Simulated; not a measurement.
# RbVS3 (model cell, started as cubic perovskite with V in the octahedra): following an unstable mode, part 2 of 3

Which phase does RbVS3 (model cell, started as cubic perovskite with V in the octahedra) fall into along its unstable mode, and how much energy does it gain?

DFT PBEsol, scalar-relativistic, plane waves, PAW; PAW set soft_1.

So far, highest frequency on the path or at a solved wavevector (cm⁻¹): step 2 (the dispersion) 417. Also lowest frequency on the path (cm⁻¹): step 2 -248.

The structure was built from a prototype and need not be the compound's stable phase.

## (4) The mode frozen in, largest atomic shift 0.08 Å

The atoms are moved along the unstable eigenvector, the largest shift by 0.08 Å, with the cell fixed.

File input.yaml:

```yaml
crystal:
  lattice:
    - [4.6426622666, 4.6426622666, 0.0]
    - [4.6426622666, 0.0, 4.6426622666]
    - [4.6426622666, 0.0, -4.6426622666]
  atoms:
    - { symbol: Rb, position: [0.0, 0.0, 0.0] }
    - { symbol: Rb, position: [0.0, 0.5, 0.5] }
    - { symbol: V, position: [0.5, 0.25, 0.75] }
    - { symbol: V, position: [0.5, 0.75, 0.25] }
    - { symbol: S, position: [0.5, 0.0086157462, -0.0086157462] }
    - { symbol: S, position: [0.5, 0.4913842538, 0.5086157462] }
    - { symbol: S, position: [-0.0157062193, 0.5078531097, 0.0078531097] }
    - { symbol: S, position: [0.0157062193, -0.0078531097, 0.4921468903] }
    - { symbol: S, position: [0.5, -0.0007626366, 0.4992373634] }
    - { symbol: S, position: [0.5, 0.5007626366, 0.0007626366] }
kpoints:
  mp_grid: { grid: [8, 8, 8] }
hamiltonian:
  xc: pbesol
  pseudopotentials: { kind: paw, paw: { folder: soft_1 }, xc_functional: pbe }
scf:
  occupations: { method: methfessel_paxton, width: 0.2 }
output:
  forces: true
  stress: true
  eigenvalues: true
```

The run is started by

```console
$ dft run input.yaml --threads 4 --pin off --max-ram 16384MiB --backend cpu --events-out ev --progress --plain --runs-dir out
```

Numbers of over 12 decimals in the logs are rounded to 6 here.

The program printed:

```text
[...]
Crystal: 10 atoms, lattice volume = 200.139 Å³
Basis set: ecut = 420 eV, 3839 PW (Γ), exchange–correlation on 90×90×90 points (8 copies of the dense FFT grid, shifted against one another)
Bands: 50, of which v1, the nominal top of the filled ones, is band 40 counted from 1 (39 counted from 0)
Symmetry: 8 space group operations
[...]
k-points: 95 of 512
[...]
k-point 0: bands = [... 36 lower, 6.8836, 7.7171, 7.7200, 7.7320, 8.2030, 8.2278, 8.2318, 8.2397, ... 6 higher]
  k-point 1: bands = [... 36 lower, 7.1617, 7.5096, 7.5210, 7.6831, 8.0924, 8.1281, 8.1947, 8.5635, ... 6 higher]
  k-point 2: bands = [... 36 lower, 7.0562, 7.4885, 7.5892, 7.7018, 7.8722, 7.9359, 8.0568, 8.7698, ... 6 higher]
  k-point 94: bands = [... 36 lower, 6.1432, 6.8363, 7.1470, 7.1473, 8.2057, 8.2460, 8.7881, 8.8535, ... 6 higher]
[key lines of the parts left out:]
SCF converged after 9 iterations
Free energy (F): -17521.705556 eV
Fermi energy:    7.848606 eV
P = ⅓ Tr σ = 0.4262 GPa (4.262 kbar)
```

Wall time 14 s (4 threads of Arm Neoverse V1, shared host); peak memory 0.95 GiB.

This step gave:

- pressure: 0.4262 GPa
- energy from the undistorted cell: -3.951 meV/atom

The energy, extrapolated to zero smearing, is -3.95 meV/atom against the undistorted cell.

The run ends at a pressure of 0.43 GPa, with forces up to 0.053 eV/Å.

## (5) Energy along the mode, all amplitudes (two of the runs are shown above)

An imaginary frequency means negative curvature, so the energy should fall and then rise again as anharmonic terms take over.

Numbers from this step:

```yaml
depth_at_the_lowest_point_sampled: 3.951 meV/atom
largest_atomic_shift_at_that_point: 0.08 Å
```

Table of energy from the parent by largest atomic shift:

```csv
largest atomic shift (Å),energy from the parent (meV/atom)
0.0000,0
0.0400,-1.73
0.0800,-3.95
0.1400,0.594
0.2200,33.5
```

Displacement at unit largest shift by atom:

```csv
atom,x (Å),y (Å),z (Å),size
Rb1,0.00,0.00,0.00,0.00
Rb2,0.00,0.00,0.00,0.00
V3,0.00,0.00,0.00,0.00
V4,0.00,0.00,0.00,0.00
S5,0.00,0.00,1.00,1.00
S6,0.00,0.00,-1.00,1.00
S7,0.00,-0.91,0.00,0.91
S8,0.00,0.91,0.00,0.91
S9,-0.09,0.00,0.00,0.09
S10,0.09,0.00,0.00,0.09
```

The lowest of the steps tried is at 0.08 Å, 3.95 meV/atom below the parent; the bottom of the well need not coincide with a step.

## (6) Relaxation from the frozen mode

Starting from the lowest point found, all atoms and the cell are let go, so that strain and other modes of the same symmetry can join in.

input.yaml, as its differences from that of step 4:

```diff
@@ -27 +27,6 @@
   eigenvalues: true
+relax:
+  adjacent_minimum: "off"
+  f_tol: 0.002
+  max_steps: 120
+  cell: { stress_tol: 0.03 }
```

The program printed:

```text
[...]
Crystal: 10 atoms, lattice volume = 200.139 Å³
Basis set: ecut = 420 eV, 3839 PW (Γ), exchange–correlation on 90×90×90 points (8 copies of the dense FFT grid, shifted against one another)
Bands: 50, of which v1, the nominal top of the filled ones, is band 40 counted from 1 (39 counted from 0)
Symmetry: 8 space group operations
[...]
k-points: 95 of 512
[...]
SCF iter   1: F=—  HF=-17522.751667 eV  |F-HF|=—  |Δ(HF+E_count)|=         —  Δρ=3.21e-2  dr2=3.15e0  ethr=3.10e-3  ⟨swp⟩=8.8  Hψ=21065  notcnv=0
[...]
SCF iter   9: F=-17521.705556 eV  HF=-17521.705556 eV  |F-HF|=9.79e-9  |Δ(HF+E_count)|=   4.54e-8  S|Δr|=    0.00e0  Δρ=3.41e-6  dr2=2.87e-8  ethr=1.25e-10  ⟨swp⟩=6.7  Hψ=19911  notcnv=0
SCF 1 converged in 9 iterations: F = -17521.705556 eV  dr2 = 2.87e-8
[...]
relax step   1: F+E_penalty+E_count = -17521.70555558 eV  Δ(F+E_penalty+E_count) = +0.000e0 eV  max|allowed force component| = 5.349e-2 eV/Å  Δτ_max = 0.0000 Å  P = +0.426 GPa  Ω = 200.139 Å³  (9 SCF iters, dr2 threshold 1.00e-7 eV, accepted)
Crystal: 10 atoms, lattice volume = 201.124 Å³
[...]
SCF iter   5: F=-17521.707948 eV  HF=-17521.707948 eV  |F-HF|=9.30e-8  |Δ(HF+E_count)|=   8.65e-8  S|Δr|=    0.00e0  Δρ=6.41e-6  dr2=1.71e-7  ethr=1.09e-9  ⟨swp⟩=5.2  Hψ=16434  notcnv=0
SCF 2 converged in 5 iterations: F = -17521.707948 eV  dr2 = 1.71e-7
relax step   2: F+E_penalty+E_count = -17521.70794770 eV  Δ(F+E_penalty+E_count) = -2.392e-3 eV  max|allowed force component| = 5.668e-2 eV/Å  Δτ_max = 0.0032 Å  P = +0.075 GPa  Ω = 201.124 Å³  energy of the carried Pulay correction = -2.768e-4 eV  (5 SCF iters, dr2 threshold 8.71e-7 eV, accepted)
Crystal: 10 atoms, lattice volume = 201.706 Å³
[...]
SCF iter   5: F=-17521.709287 eV  HF=-17521.709287 eV  |F-HF|=4.66e-8  |Δ(HF+E_count)|=   1.06e-8  S|Δr|=    0.00e0  Δρ=5.34e-6  dr2=1.68e-7  ethr=2.51e-10  ⟨swp⟩=7.1  Hψ=20036  notcnv=0
SCF 3 converged in 5 iterations: F = -17521.709287 eV  dr2 = 1.68e-7
[...]
relax step   3: F+E_penalty+E_count = -17521.70928655 eV  Δ(F+E_penalty+E_count) = -1.339e-3 eV  max|allowed force component| = 3.277e-2 eV/Å  Δτ_max = 0.0070 Å  P = -0.061 GPa  Ω = 201.706 Å³  energy of the carried Pulay correction = -4.398e-4 eV  (5 SCF iters, dr2 threshold 2.01e-7 eV, accepted)
[...]
relax step   4: F+E_penalty+E_count = -17521.70959171 eV  Δ(F+E_penalty+E_count) = -3.052e-4 eV  max|allowed force component| = 8.978e-3 eV/Å  Δτ_max = 0.0054 Å  P = -0.010 GPa  Ω = 201.746 Å³  energy of the carried Pulay correction = -4.508e-4 eV  (5 SCF iters, dr2 threshold 6.71e-8 eV, accepted)
[...]
relax step   5: F+E_penalty+E_count = -17521.70962721 eV  Δ(F+E_penalty+E_count) = -3.550e-5 eV  max|allowed force component| = 7.051e-3 eV/Å  Δτ_max = 0.0012 Å  P = -0.000 GPa  Ω = 201.727 Å³  energy of the carried Pulay correction = -4.456e-4 eV  (5 SCF iters, dr2 threshold 5.04e-9 eV, accepted)
[...]
relax step   6: F+E_penalty+E_count = -17521.70967663 eV  Δ(F+E_penalty+E_count) = -4.942e-5 eV  max|allowed force component| = 7.056e-4 eV/Å  Δτ_max = 0.0043 Å  P = +0.000 GPa  Ω = 201.720 Å³  energy of the carried Pulay correction = -4.437e-4 eV  (6 SCF iters, dr2 threshold 3.11e-9 eV, accepted)
[...]
SCF iter   6: F=-17521.710117 eV  HF=-17521.710117 eV  |F-HF|=7.28e-12  |Δ(HF+E_count)|=  3.64e-12  S|Δr|=    0.00e0  Δρ=7.81e-8  dr2=1.79e-11  ethr=1.00e-12  ⟨swp⟩=6.2  Hψ=18941  notcnv=0
SCF 7 converged in 6 iterations: F = -17521.710117 eV  dr2 = 1.79e-11
relax step   7: F+E_penalty+E_count = -17521.71011660 eV  Δ(F+E_penalty+E_count) = -4.400e-4 eV  max|allowed force component| = 7.233e-4 eV/Å  Δτ_max = 0.0000 Å  P = +0.001 GPa  Ω = 201.720 Å³  stress off target by 3.04e-3 GPa  SCF on the basis re-selected at this cell (its energy is not comparable with the rows above)  (6 SCF iters)
basis re-selected at this cell: Δ(F+E_penalty+E_count) = -4.400e-4 eV, ΔP = +0.001 GPa vs the last step (what re-selecting the basis moved, of the pressure what is left beyond the Pulay correction that the steps carried, after the strain that the cell walked since its last selection, with what the two solves' SCF thresholds leave and, on support functions, any second-order correction that the steps lacked; it is no m [...]
SCF converged after 6 iterations
[...]
Free energy (F): -17521.710117 eV
[...]
Internal energy: -17521.742250 eV  (E = F + TS)
E sigma→0 (E₀):  -17521.718150 eV
Entropy (-TS):   0.032133 eV (3.213 meV/atom)
Fermi energy:    7.762951 eV
Step filling:    the computed levels leave a gap of 0.0182 eV = 0.1 smearing widths at the electron count; against every level under it full and every level over it empty, smearing changes F+E_penalty+E_count by +11.513 meV and its σ→0 estimate by +3.479 meV
[...]
--- Forces (eV/Å), atoms counted from 1 ---
  atom   1  Rb     0.00000000     0.00000000     0.00000000
  atom   2  Rb     0.00000000     0.00000000    -0.00000000
  atom   3  V      0.00000000     0.00000000     0.00000000
  atom   4  V      0.00000000     0.00000000     0.00000000
  atom   5  S      0.00000000     0.00000000    -0.00009479
  atom   6  S      0.00000000     0.00000000     0.00009479
  atom   7  S      0.00000000     0.00046907     0.00000000
  atom   8  S      0.00000000    -0.00046907     0.00000000
  atom   9  S      0.00072330     0.00000000     0.00000000
  atom  10  S     -0.00072330     0.00000000     0.00000000
  max |Σ_I F_I| component: 0.00e0 eV/Å
--- Stress (GPa, compression-positive) ---
        0.000340       0.000000       0.000000
        0.000000      -0.001431       0.000000
        0.000000       0.000000       0.003039
  P = ⅓ Tr σ = 0.0006 GPa (0.006 kbar)
--- Band table (eV; the first three rows and the last of 95) ---
  k-point 0: bands = [... 36 lower, 6.7765, 7.6051, 7.6052, 7.6257, 8.0779, 8.1237, 8.1451, 8.1454, ... 6 higher]
  k-point 1: bands = [... 36 lower, 7.0534, 7.3930, 7.4089, 7.5671, 8.0089, 8.0424, 8.1108, 8.4352, ... 6 higher]
  k-point 2: bands = [... 36 lower, 6.9606, 7.3314, 7.4725, 7.5794, 7.8047, 7.8581, 7.9908, 8.6568, ... 6 higher]
  k-point 94: bands = [... 36 lower, 6.0340, 6.7111, 7.0348, 7.0349, 8.1150, 8.1159, 8.6662, 8.7309, ... 6 higher]
--- Relaxed structure (6 steps of the walk, 6 accepted, 1 SCFs on fresh bases) ---
  F+E_penalty+E_count = -17521.71011660 eV   max|allowed force component| = 7.233e-4 eV/Å   (the final SCF, on the basis selected at the relaxed cell)
  cell:  # Å, volume = 201.7199 Å³
    - [4.637862, 4.663452, 0.0]
    - [4.637862, 0.0, 4.663300]
    - [4.637862, 0.0, -4.663300]
  atoms:
    - { symbol: Rb, position: [0, 0, 0] }
    - { symbol: Rb, position: [0, 0.5, 0.5] }
    - { symbol: V, position: [0.5, 0.25, 0.75] }
    - { symbol: V, position: [0.5, 0.750000, 0.250000] }
    - { symbol: S, position: [0.5, 0.00985415, -0.00985415] }
    - { symbol: S, position: [0.5, 0.490146, 0.509854] }
    - { symbol: S, position: [-0.019683, 0.509842, 0.00984157] }
    - { symbol: S, position: [0.019683, -0.00984157, 0.490158] }
    - { symbol: S, position: [0.5, -2.0727476169629666e-5, 0.499979] }
    - { symbol: S, position: [0.5, 0.500021, 2.0727476169685177e-5] }
```

It took 97 s on 4 threads; peak memory 0.98 GiB; 6.4 min of CPU time.

Step by step:

```csv
step,energy less that of the first step (eV),largest force component (eV/Å),pressure (GPa),volume (Å³)
1,0.0000,0.0535,0.43,200.14
2,-0.0024,0.0567,0.07,201.12
3,-0.0037,0.0328,-0.06,201.71
4,-0.0040,0.0090,-0.01,201.75
5,-0.0041,0.0071,0.00,201.73
6,-0.0041,0.0007,0.00,201.72
7*,-0.0046,0.0007,0.00,201.72
```

Relaxation steps marked * repeat the geometry before them on a plane-wave basis chosen anew for their cell, so energy and pressure can jump there.

The run keeps the 8 symmetry operations that it works with, so distortions that break them were not tested.

```csv
cell as run,before,after,change
a (Å),6.566,6.577,+0.2 %
b (Å),6.566,6.577,+0.2 %
c (Å),6.566,6.577,+0.2 %
α (°),90.00,90.31,+0.3 %
β (°),60.00,60.18,+0.3 %
γ (°),60.00,60.18,+0.3 %
volume (Å³/atom),20.01,20.17,+0.8 %
```

The atoms that moved most (Å, as changes of fractional coordinates times the final cell):

```csv
atom,dx,dy,dz,length
S7,0.000,-0.019,0.000,0.019
S8,0.000,0.019,0.000,0.019
S6,0.000,0.000,-0.012,0.012
S5,0.000,0.000,0.012,0.012
S10,-0.007,0.000,0.000,0.007
S9,0.007,0.000,0.000,0.007
```

This step gave:

```
pressure        : 6.49e-4 GPa
volume per atom : 20.17 Å³
```

The distorted start has space group Fmmm; the relaxation ends in I4/mcm.

## (7) The new phase in its own primitive cell

The relaxed structure is symmetrised, reduced to its primitive cell and relaxed tightly, as its phonons need.

input.yaml, the sections that differ from step 6:

```yaml
crystal:
  lattice:
    - [-3.2975049939, 3.2975049939, 4.6378620046]
    - [3.2975049939, -3.2975049939, 4.6378620046]
    - [3.2975049939, 3.2975049939, -4.6378620046]
  atoms:
    - { symbol: Rb, position: [0.75, 0.75, 0.0] }
    - { symbol: Rb, position: [0.25, 0.25, 0.0] }
    - { symbol: V, position: [0.5, 0.0, 0.5] }
    - { symbol: V, position: [0.0, 0.5, 0.5] }
    - { symbol: S, position: [0.74014585, 0.75985415, 0.5] }
    - { symbol: S, position: [0.25985415, 0.24014585, 0.5] }
    - { symbol: S, position: [0.24014585, 0.74014585, 0.9802917001] }
    - { symbol: S, position: [0.75985415, 0.25985415, 0.0197082999] }
    - { symbol: S, position: [0.75, 0.25, 0.5] }
    - { symbol: S, position: [0.25, 0.75, 0.5] }
relax:
  adjacent_minimum: "off"
  f_tol: 0.001
  max_steps: 60
  cell: { stress_tol: 0.01 }
# kpoints, hamiltonian, scf, output: as in step 6
```

The program printed:

```text
[...]
Crystal: 10 atoms, lattice volume = 201.720 Å³
Basis set: ecut = 420 eV, 3839 PW (Γ), exchange–correlation on 90×90×90 points (8 copies of the dense FFT grid, shifted against one another)
Bands: 50, of which v1, the nominal top of the filled ones, is band 40 counted from 1 (39 counted from 0)
Symmetry: 16 space group operations
[...]
k-points: 59 of 512
[...]
- { symbol: V, position: [0.5, 0.0, 0.5] }
    - { symbol: V, position: [0.0, 0.5, 0.5] }
    - { symbol: S, position: [0.740146, 0.759854, 0.5] }
    - { symbol: S, position: [0.259854149975, 0.240145850025, 0.5] }
    - { symbol: S, position: [0.240146, 0.740145850025, 0.98029170005] }
    - { symbol: S, position: [0.759854149975, 0.259854149975, 0.019708] }
    - { symbol: S, position: [0.750000, 0.250000, 0.500000] }
    - { symbol: S, position: [0.250000, 0.750000, 0.500000] }
[key lines of the parts left out:]
SCF converged after 6 iterations
Free energy (F): -17521.710117 eV
Fermi energy:    7.763028 eV
P = ⅓ Tr σ = 0.0015 GPa (0.015 kbar)
```

It took 21 s on 4 threads; peak memory 0.81 GiB; 82 s of CPU time.

Little changed from the start: no atom moved by 0.005 Å and no cell edge by 0.1 %.

This step gave:

```
pressure : 0.001493 GPa
```

The largest force component left is 0.50 meV/Å and the pressure is 0.001 GPa, within the tolerances set. The cell now holds 20.17 Å³/atom.

[end of part 2 of 3]

[Logs are printed without paths, hosts, clocks, repeated set-up lines and the standing remarks that a program may print on its own settings, such as how far it seeks lower states.]

[Hosts, paths, dates, database ids (printed as entryN), source tags and the programs' standing remarks are cut or masked in the printed files.]
